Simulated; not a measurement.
# Glassy nearly rigid 75SiO2-25ZnO (mol %), from a frame at 1800 K (143 atoms): geometry optimisation, part 2 of 2

How does glassy nearly rigid 75SiO2-25ZnO (mol %), from a frame at 1800 K (143 atoms) relax, and what do bonds, charges and levels look like afterwards?

Kohn-Sham DFT, revPBE, PAW (set soft_2), plane waves.

The cell: 39 Si, 13 Zn and 91 O. The starting topology of bonds comes from the classical model. Sampling is at Γ alone, for a cell whose shortest periodic width is 13 Å.

So far. Step 3 (Relaxation): The relaxation changed the energy by -323 meV/atom, and atoms moved by 0.52 Å r.m.s., 1.6 Å at most.

**4. Structure statistics after relaxation**

Bonds before and after, by the cutoffs listed below:

| pair | bonds before | bonds after | mean before (Å) | mean after (Å) | spread before (Å) | spread after (Å) |
| --- | --- | --- | --- | --- | --- | --- |
| O-Si | 155 | 156 | 1.642 | 1.645 | 0.113 | 0.021 |
| O-Zn | 45 | 42 | 2.083 | 1.987 | 0.190 | 0.138 |

Density 2.71 g/cm³, 14.57 Å³ an atom.

Pair distribution functions g(r), in bins of 0.2 Å:

| r (Å) | total | O-O | O-Si | O-Zn | Si-Si | Si-Zn | Zn-Zn |
| --- | --- | --- | --- | --- | --- | --- | --- |
| 1.50 | 0.13 | 0.00 | 0.38 | 0.00 | 0.00 | 0.00 | 0.00 |
| 1.70 | 4.60 | 0.00 | 13.11 | 0.45 | 0.00 | 0.00 | 0.00 |
| 1.90 | 0.45 | 0.00 | 0.00 | 3.91 | 0.00 | 0.00 | 0.00 |
| 2.10 | 0.32 | 0.00 | 0.00 | 2.79 | 0.00 | 0.00 | 0.00 |
| 2.30 | 0.04 | 0.00 | 0.00 | 0.39 | 0.00 | 0.00 | 0.00 |
| 2.50 | 0.32 | 0.76 | 0.00 | 0.11 | 0.00 | 0.00 | 0.00 |
| 2.70 | 2.27 | 5.53 | 0.00 | 0.19 | 0.00 | 0.24 | 0.00 |
| 2.90 | 0.61 | 0.65 | 0.03 | 0.75 | 1.53 | 2.12 | 3.40 |
| 3.10 | 0.73 | 0.56 | 0.22 | 0.44 | 4.01 | 1.36 | 1.03 |
| 3.30 | 0.91 | 0.94 | 0.56 | 0.64 | 1.86 | 2.42 | 0.89 |
| 3.50 | 0.99 | 0.80 | 1.42 | 0.74 | 0.00 | 1.33 | 2.33 |
| 3.70 | 0.78 | 0.56 | 1.12 | 0.98 | 0.24 | 0.24 | 2.17 |
| 3.90 | 1.00 | 0.74 | 1.56 | 0.83 | 0.50 | 0.43 | 0.66 |
| 4.10 | 1.35 | 0.80 | 2.10 | 1.79 | 0.77 | 0.58 | 0.56 |
| 4.30 | 1.18 | 0.71 | 1.77 | 1.36 | 1.00 | 0.89 | 0.00 |
| 4.50 | 0.90 | 0.86 | 0.74 | 1.21 | 1.02 | 1.37 | 0.98 |
| 4.70 | 0.98 | 1.04 | 0.74 | 1.34 | 0.99 | 1.18 | 0.89 |
| 4.90 | 1.01 | 1.28 | 0.66 | 0.85 | 1.26 | 1.29 | 0.40 |
| 5.10 | 1.20 | 1.67 | 0.75 | 1.02 | 1.17 | 1.05 | 1.15 |
| 5.30 | 1.01 | 1.21 | 0.68 | 0.79 | 1.48 | 1.33 | 1.04 |
| 5.50 | 1.01 | 1.08 | 0.89 | 1.00 | 1.19 | 1.07 | 0.65 |
| 5.70 | 0.92 | 0.82 | 0.95 | 0.88 | 1.11 | 1.16 | 1.50 |
| 5.90 | 1.02 | 0.97 | 1.10 | 1.03 | 0.88 | 1.12 | 1.69 |
| 6.10 | 0.87 | 0.71 | 1.03 | 0.96 | 0.85 | 0.92 | 0.80 |
| 6.30 | 1.01 | 0.90 | 1.19 | 1.16 | 0.55 | 1.15 | 0.73 |

Bonds by pair of elements; cutoffs follow the first minimum of g(r), held within bounds set by covalent radii, and pairs that aren't listed don't count as bonded:

| pair A-B | cutoff (Å) | bonds | mean length (Å) | spread (Å) | shortest (Å) | B about A | A about B |
| --- | --- | --- | --- | --- | --- | --- | --- |
| O-Si | 2.08 | 156 | 1.65 | 0.021 | 1.60 | 1.71 | 4 |
| O-Zn | 2.5 | 42 | 1.99 | 0.138 | 1.77 | 0.462 | 3.23 |

How many atoms have how many bonded neighbours:

| element | mean | 2 | 3 | 4 |
| --- | --- | --- | --- | --- |
| O | 2.18 | 75 | 16 | 0 |
| Si | 4 | 0 | 0 | 39 |
| Zn | 3.23 | 1 | 8 | 4 |

Bond angles, per cent of each kind in bins of 5°:

| angle (°) | O-Si-O | Si-O-Si | O-Zn-O | Si-O-Zn | Zn-O-Zn |
| --- | --- | --- | --- | --- | --- |
| 75–80 | 0.0 | 0.0 | 6.1 | 0.0 | 0.0 |
| 80–85 | 0.0 | 0.0 | 4.1 | 0.0 | 0.0 |
| 85–90 | 0.0 | 0.0 | 6.1 | 2.3 | 7.1 |
| 90–95 | 0.0 | 0.0 | 2.0 | 2.3 | 7.1 |
| 95–100 | 0.9 | 0.0 | 6.1 | 4.5 | 21.4 |
| 100–105 | 14.5 | 0.0 | 12.2 | 4.5 | 7.1 |
| 105–110 | 39.3 | 0.0 | 16.3 | 11.4 | 0.0 |
| 110–115 | 34.2 | 0.0 | 8.2 | 13.6 | 7.1 |
| 115–120 | 10.7 | 4.6 | 4.1 | 11.4 | 0.0 |
| 120–125 | 0.4 | 3.1 | 4.1 | 2.3 | 14.3 |
| 125–130 | 0.0 | 6.2 | 0.0 | 11.4 | 14.3 |
| 130–135 | 0.0 | 21.5 | 6.1 | 6.8 | 14.3 |
| 135–140 | 0.0 | 15.4 | 6.1 | 13.6 | 0.0 |
| 140–145 | 0.0 | 10.8 | 4.1 | 6.8 | 7.1 |
| 145–150 | 0.0 | 10.8 | 2.0 | 2.3 | 0.0 |
| 150–155 | 0.0 | 7.7 | 4.1 | 4.5 | 0.0 |
| 155–160 | 0.0 | 6.2 | 2.0 | 2.3 | 0.0 |
| 160–165 | 0.0 | 1.5 | 2.0 | 0.0 | 0.0 |
| 165–170 | 0.0 | 7.7 | 0.0 | 0.0 | 0.0 |
| 170–175 | 0.0 | 4.6 | 4.1 | 0.0 | 0.0 |

Bond angles (no mean is given where the spread exceeds 20°):

| angle | count | mean (°) | spread (°) |
| --- | --- | --- | --- |
| O-Si-O | 234 | 110 | 4.3 |
| Si-O-Si | 65 | 143 | 14 |
| O-Zn-O | 49 | - | - |
| Si-O-Zn | 44 | 123 | 17 |
| Zn-O-Zn | 14 | 113 | 17.3 |

Oxygen atoms by the number of network formers (Si, P, Ge, B, Al, As, Ga) bound to them:

| network formers bound to O | O atoms | per cent |
| --- | --- | --- |
| 0 | 0 | 0 |
| 1 | 26 | 28.6 |
| 2 | 65 | 71.4 |

Network units: each former by its oxygen neighbours and how many of them bridge to another former:

| former | O neighbours | bridging O | atoms |
| --- | --- | --- | --- |
| Si | 4 | 2 | 4 |
| Si | 4 | 3 | 18 |
| Si | 4 | 4 | 17 |

Bond length by coordination (bonds to H left out):

| element | coordination | atoms | mean bond length (Å) |
| --- | --- | --- | --- |
| O | 2 | 75 | 1.66 |
| O | 3 | 16 | 1.90 |
| Zn | 2 | 1 | 1.77 |
| Zn | 3 | 8 | 1.96 |
| Zn | 4 | 4 | 2.05 |

Rings of the network by King's shortest-path rule, up to 12 atoms, one path for each pair of neighbours; H, halogens, alkali and alkaline-earth atoms are left out, and the last column divides by all other atoms, bonded or not:

| ring size (atoms) | rings | per network atom |
| --- | --- | --- |
| 4 | 3 | 0.021 |
| 6 | 6 | 0.042 |
| 8 | 15 | 0.105 |
| 10 | 23 | 0.161 |
| 12 | 36 | 0.252 |

First main peaks of g(r), for some of the pairs, lie near 2.7 Å (O-O), 1.6 Å (O-Si), 1.9 Å (O-Zn) and 3.1 Å (Si-Si). Counting bonds as in the table, 82 % of O atoms have 2, all Si atoms have 4 and 62 % of Zn atoms have 3 bonded neighbours. The O-Si-O angle averages 110° with a spread of 4°. Counting bonds to Si alone, not to Zn, 71 % of the oxygens join two of these atoms and 29 % one. The commonest Si unit has 4 oxygens, 3 of them shared with other formers (18 of 39 atoms). Rings of 12 atoms are the most common (43 % of those counted); sizes run from 4 to 12, where the search stops.

**5. Single point at the relaxed geometry**

One more single point at the end of the walk gives the fuller output and checks the residual forces.

input.yaml

```yaml
crystal:
  lattice:
    - [12.7717, 0.0, 0.0]
    - [0.0, 12.7717, 0.0]
    - [0.0, 0.0, 12.7717]
  atoms:
    - { symbol: Si, position: [0.26142, 0.01534, 0.87344] }
    - { symbol: Si, position: [0.8409, 0.33866, 0.01776] }
    - { symbol: Si, position: [0.37589, 0.06797, 0.09853] }
    - { symbol: Si, position: [0.49773, 0.41711, 0.99209] }
    - { symbol: Si, position: [0.80416, 0.10615, 0.9686] }
    - { symbol: Si, position: [0.16316, 0.77195, 0.28074] }
    - { symbol: Si, position: [0.31735, 0.2436, 0.25665] }
    - { symbol: Si, position: [0.05623, 0.56242, 0.19288] }
    - { symbol: Si, position: [0.60179, 0.09745, 0.43985] }
    - { symbol: Si, position: [0.56133, 0.22837, 0.74522] }
    - { symbol: Si, position: [0.98906, 0.13965, 0.28284] }
    - { symbol: Si, position: [0.60812, 0.31879, 0.52198] }
    - { symbol: Si, position: [0.55698, 0.79341, 0.42722] }
    - { symbol: Si, position: [0.10122, 0.51807, 0.70294] }
    - { symbol: Si, position: [0.00813, 0.10967, 0.53572] }
    - { symbol: Si, position: [0.04272, 0.34333, 0.5284] }
    - { symbol: Si, position: [0.75469, 0.3773, 0.80726] }
    - { symbol: Si, position: [0.64277, 0.84735, 0.20443] }
    - { symbol: Si, position: [0.81099, 0.3928, 0.43554] }
    - { symbol: Si, position: [0.17113, 0.23484, 0.86791] }
    - { symbol: Si, position: [0.96489, 0.71914, 0.69382] }
    - { symbol: Si, position: [0.79247, 0.0124, 0.29738] }
    - { symbol: Si, position: [0.36723, 0.07684, 0.43115] }
    - { symbol: Si, position: [0.71524, 0.32948, 0.22061] }
    - { symbol: Si, position: [0.08323, 0.831, 0.87622] }
    - { symbol: Si, position: [0.93727, 0.83685, 0.28873] }
    - { symbol: Si, position: [0.36983, 0.35912, 0.82072] }
    - { symbol: Si, position: [0.75162, 0.61115, 0.71277] }
    - { symbol: Si, position: [0.10043, 0.34841, 0.30526] }
    - { symbol: Si, position: [0.34359, 0.55501, 0.68271] }
    - { symbol: Si, position: [0.48939, 0.42384, 0.22539] }
    - { symbol: Si, position: [0.4906, 0.9912, 0.79349] }
    [... 105 atom lines left out ...]
    - { symbol: O, position: [0.31054, 0.04249, 0.9892] }
    - { symbol: O, position: [0.05447, 0.26677, 0.82566] }
    - { symbol: O, position: [0.58289, 0.85813, 0.31995] }
    - { symbol: O, position: [0.51777, 0.91081, 0.69098] }
    - { symbol: O, position: [0.34642, 0.56257, 0.55697] }
    - { symbol: O, position: [0.61525, 0.04737, 0.55792] }
kpoints:
  mp_grid: { grid: [1, 1, 1] }
hamiltonian:
  xc: revpbe
scf:
  occupations: { method: fermi_dirac, width: 0.05 }
output:
  forces: true
  stress: true
  populations: true
  dos:
    method: { smearing: { sigma: 0.08 } }
    de: 0.1
    projected: { site_lists: { O: [O], Si: [Si], Zn: [Zn] } }
  eigenvalues: true
  write_density: true
  write_potential: true
  volumetric_format: npy
```

On the command line:

```bash
> dft run input.yaml --threads 4 --pin off --max-ram 8192MiB --backend cpu --events-out ev --progress --plain --runs-dir out
```

Numbers of over 12 decimals in the logs are rounded to 6 here.

The log of the run:

```text
[...]
Crystal: 143 atoms, lattice volume = 2083.273 Å³
Basis set: ecut = 420 eV, 40651 PW (Γ), exchange–correlation on 180×180×180 points (8 copies of the dense FFT grid, shifted against one another)
Bands: 572, of which v1, the nominal top of the filled ones, is band 429 counted from 1 (428 counted from 0)
Symmetry: 1 space group operations
[...]
k-points: 1
[...]
SCF iter   1: F=—  HF=-119956.073137 eV  |F-HF|=—  |Δ(HF+E_count)|=         —  Δρ=3.49e-3  dr2=2.87e-1  ethr=1.77e-3  ⟨swp⟩=5.0  Hψ=2461  notcnv=0  defer=129
[...]
SCF iter  10: F=-119956.043032 eV  HF=-119956.043032 eV  |F-HF|=2.13e-8  |Δ(HF+E_count)|=   4.63e-8  Δρ=1.56e-6  dr2=4.98e-8  ethr=1.17e-11  ⟨swp⟩=17.0  Hψ=5118  notcnv=0
SCF 1 converged in 10 iterations: F = -119956.043032 eV  dr2 = 4.98e-8
[...]
WARN: The input density's exchange-correlation potential varies sharply where the density is thin. Do not read a vacuum level from v_tot or v_xc, or from such a field of the output density. On a cell that repeats whose density bears no net charge and no dipole along the vacuum's axis use v_es (v_loc + v_h of the components); [...]
SCF converged after 10 iterations
Free energy (F): -119956.043032 eV
[...]
Internal energy: -119956.043032 eV  (E = F + TS)
E sigma→0 (E₀):  -119956.043032 eV
Fermi energy:    4.266044 eV
[...]
--- Forces (eV/Å), atoms counted from 1 ---
  atom   1  Si     0.00564338     0.01605128     0.00438202
  atom   2  Si    -0.00199533     0.00410353    -0.00086498
  atom   3  Si    -0.00336287     0.01187169     0.01801616
  atom   4  Si     0.00119607     0.00657274     0.00055887
  atom   5  Si    -0.00569694    -0.01335585    -0.00323142
  atom   6  Si    -0.01498959     0.01109017     0.00951743
  atom   7  Si    -0.01536416     0.00564192    -0.00448499
  atom   8  Si     0.00009145     0.00034272     0.00980040
  atom   9  Si    -0.00525974    -0.00246450    -0.00680745
  atom  10  Si     0.00051574     0.01041261     0.00551048
  atom  11  Si     0.00099006     0.00719874    -0.01482912
  atom  12  Si    -0.00352144     0.00028960    -0.00524012
  atom  13  Si     0.00073854     0.00047692     0.00650249
  atom  14  Si     0.01596097     0.00020885     0.00060742
[...]
atom 142  O      0.00320311    -0.00782735    -0.01250801
  atom 143  O     -0.00359529     0.00124071     0.00591194
  max |Σ_I F_I| component: 4.80e-5 eV/Å
--- Stress (GPa, compression-positive) ---
       -0.386050      -1.425745      -0.072187
       -1.425745      -0.881070       1.003831
       -0.072187       1.003830      -0.191259
  P = ⅓ Tr σ = -0.4861 GPa (-4.861 kbar)
--- Band table (eV) ---
[...]
--- Löwdin populations: 143 sites ---
  site symbol       q [e]
     0     Si      2.2351
     1     Si      2.2339
     2     Si      2.2237
[...]
142      O      6.8057
  spilling = 0.012039 (of n_electrons = 858.000000)
```

Elapsed: 67 s, on 4 threads of Arm Neoverse V1, shared host; peak memory 3.2 GiB.

The program notes that the exchange-correlation potential is rough where the density is thin.

Numbers from this run:

```
free energy                                      : -119956.0430 eV
free energy per atom                             : -838.8534 eV/atom
SCF cycles                                       : 10
pressure                                         : -0.4861 GPa
r.m.s. force component                           : 0.00941 eV/Å
longest force                                    : 0.05117 eV/Å
Fermi energy                                     : 4.266 eV
gap (highest filled to lowest empty level) : 3.001 eV
spilling of the projection                       : 0.01204
```

Löwdin charges by element and coordination (they lack the spilled electrons, 0.072 e an atom on average):

| element | coordination | atoms | mean charge (e) | spread | least | most |
| --- | --- | --- | --- | --- | --- | --- |
| O | all | 91 | -0.850 | 0.0861 | -1.02 | -0.771 |
| O | 2 | 75 | -0.823 | 0.0643 | -0.994 | -0.771 |
| O | 3 | 16 | -0.977 | 0.0564 | -1.02 | -0.821 |
| Si | all | 39 | 1.75 | 0.0322 | 1.70 | 1.81 |
| Zn | all | 13 | 1.49 | 0.0143 | 1.46 | 1.52 |
| Zn | 2 | 1 | 1.46 | 0 | 1.46 | 1.46 |
| Zn | 3 | 8 | 1.49 | 0.0086 | 1.47 | 1.50 |
| Zn | 4 | 4 | 1.50 | 0.0113 | 1.49 | 1.52 |

States in the cell by windows of 1 eV, zero at the Fermi level; the larger projections on atomic orbitals stand beside the total:

| from (eV) | to (eV) | total | O p | Zn d | Si p |
| --- | --- | --- | --- | --- | --- |
| -18 | -17 | 1.5 | 0.0 | 0.0 | 0.2 |
| -17 | -12 | 0.0 | 0.0 | 0.0 | 0.0 |
| -12 | -11 | 5.2 | 3.4 | 0.0 | 0.2 |
| -11 | -10 | 20.7 | 13.6 | 0.1 | 1.0 |
| -10 | -9 | 23.4 | 15.8 | 0.5 | 1.9 |
| -9 | -8 | 31.1 | 20.7 | 2.8 | 3.8 |
| -8 | -7 | 93.6 | 49.7 | 30.3 | 10.9 |
| -7 | -6 | 99.0 | 26.4 | 66.4 | 3.7 |
| -6 | -5 | 84.5 | 56.4 | 15.3 | 5.9 |
| -5 | -4 | 100.8 | 85.1 | 5.8 | 4.3 |
| -4 | -3 | 119.0 | 107.8 | 4.2 | 2.7 |
| -3 | -2 | 82.0 | 76.3 | 2.7 | 1.1 |
| -2 | -1 | 16.7 | 15.3 | 0.7 | 0.3 |
| -1 | 1 | 0.0 | 0.0 | 0.0 | 0.0 |
| 1 | 2 | 2.0 | 0.2 | 0.0 | 0.0 |
| 2 | 3 | 7.3 | 1.1 | 0.1 | 0.4 |
| 3 | 4 | 15.1 | 2.2 | 0.2 | 1.2 |
| 4 | 5 | 19.0 | 1.8 | 0.0 | 3.2 |

The curve was stored every 0.100 eV, coarse against its broadening of 0.08 eV, so these counts are rough.

Between -22 and -18 eV lie 180 more states.

The levels nearest the highest filled one (over half full), pooled over k-points and spins:

| level less the highest filled one (eV) | occupation |
| --- | --- |
| -0.388 | 2 |
| -0.356 | 2 |
| -0.297 | 2 |
| -0.257 | 2 |
| -0.23 | 2 |
| 0 | 2 |
| 3.00 | 0 |
| 3.66 | 0 |
| 3.81 | 0 |
| 4.31 | 0 |
| 4.50 | 0 |
| 4.66 | 0 |

Mean Löwdin charges: O -0.85, Si +1.75, Zn +1.49 e (they miss 1.2 % of the electrons, so they add up to more than the cell's charge).

A closer look about O107, which has 3 bonded neighbours where the commonest count for O is 2: 8 atoms, nearest first, numbered in the order of the input, with positions taken from that point.

| atom | x | y | z | distance (Å) | bonds | Löwdin charge (e) |
| --- | --- | --- | --- | --- | --- | --- |
| O107 | 0.00 | 0.00 | 0.00 | 0.00 | 3 | -0.99 |
| Si15 | 1.41 | 0.66 | -0.60 | 1.67 | 4 | 1.70 |
| Zn47 | 0.77 | -1.83 | -0.12 | 1.99 | 3 | 1.49 |
| Zn48 | -1.06 | -0.14 | 1.70 | 2.01 | 3 | 1.50 |
| O134 | 2.43 | -0.56 | -0.10 | 2.49 | 3 | -1.01 |
| O76 | 1.42 | 0.70 | -2.24 | 2.74 | 2 | -0.81 |
| O88 | 1.77 | 2.15 | -0.02 | 2.78 | 2 | -0.78 |
| O103 | -2.13 | -1.67 | 1.32 | 3.01 | 2 | -0.97 |

The column of bonds counts only the pairs O-Si within 2.08 Å, O-Zn within 2.50 Å; other neighbours, such as metal atoms beside each other in a compound, aren't counted, and periodic images can show an atom twice.

**6. Summary of results**

| Item | Value |
| --- | --- |
| energy change in the relaxation | -323 meV/atom |
| r.m.s. displacement | 0.524 Å |
| largest displacement | 1.649 Å |
| free energy per atom | -838.8534 eV/atom |
| pressure | -0.4861 GPa |
| r.m.s. force component | 0.00941 eV/Å |
| gap (highest filled to lowest empty level) | 3.001 eV |
| wall time of the 3 DFT runs | 15 min |

In words: Relaxation lowers the energy by 323 meV/atom and moves atoms by 0.52 Å r.m.s.; the r.m.s. force component goes from 2.7 to 0.0094 eV/Å. By the final cutoffs 8 of 200 bonded pairs parted and 6 joined. From the first step to the last the energy fell by 46.187 eV, and the largest move was 1.65 Å (Zn47). The O-Zn bonds change most in mean length: from 2.083 Å (spread 0.190) to 1.987 Å (spread 0.138), and their number from 45 to 42. Counting bonds as in the table, 82 % of O atoms have 2, all Si atoms have 4 and 62 % of Zn atoms have 3 bonded neighbours. Counting bonds to Si alone, not to Zn, 71 % of the oxygens join two of these atoms and 29 % one. The highest filled and lowest empty levels differ by 3.00 eV (at Γ alone); a semilocal functional tends to put such gaps too low. In a disordered cell it changes from sample to sample, and tail or defect levels can set it.

What to keep in mind: The network of bonds at the start is that of the classical potential that made the cell; in DFT 8 of its 200 bonded pairs passed out of the cutoffs and 6 came within them.

[Logs are printed without paths, hosts, clocks, repeated set-up lines and the standing remarks that a program may print on its own settings, such as how far it seeks lower states.]

[Hosts, paths, dates, database ids (printed as entryN), source tags and the programs' standing remarks are cut or masked in the printed files.]
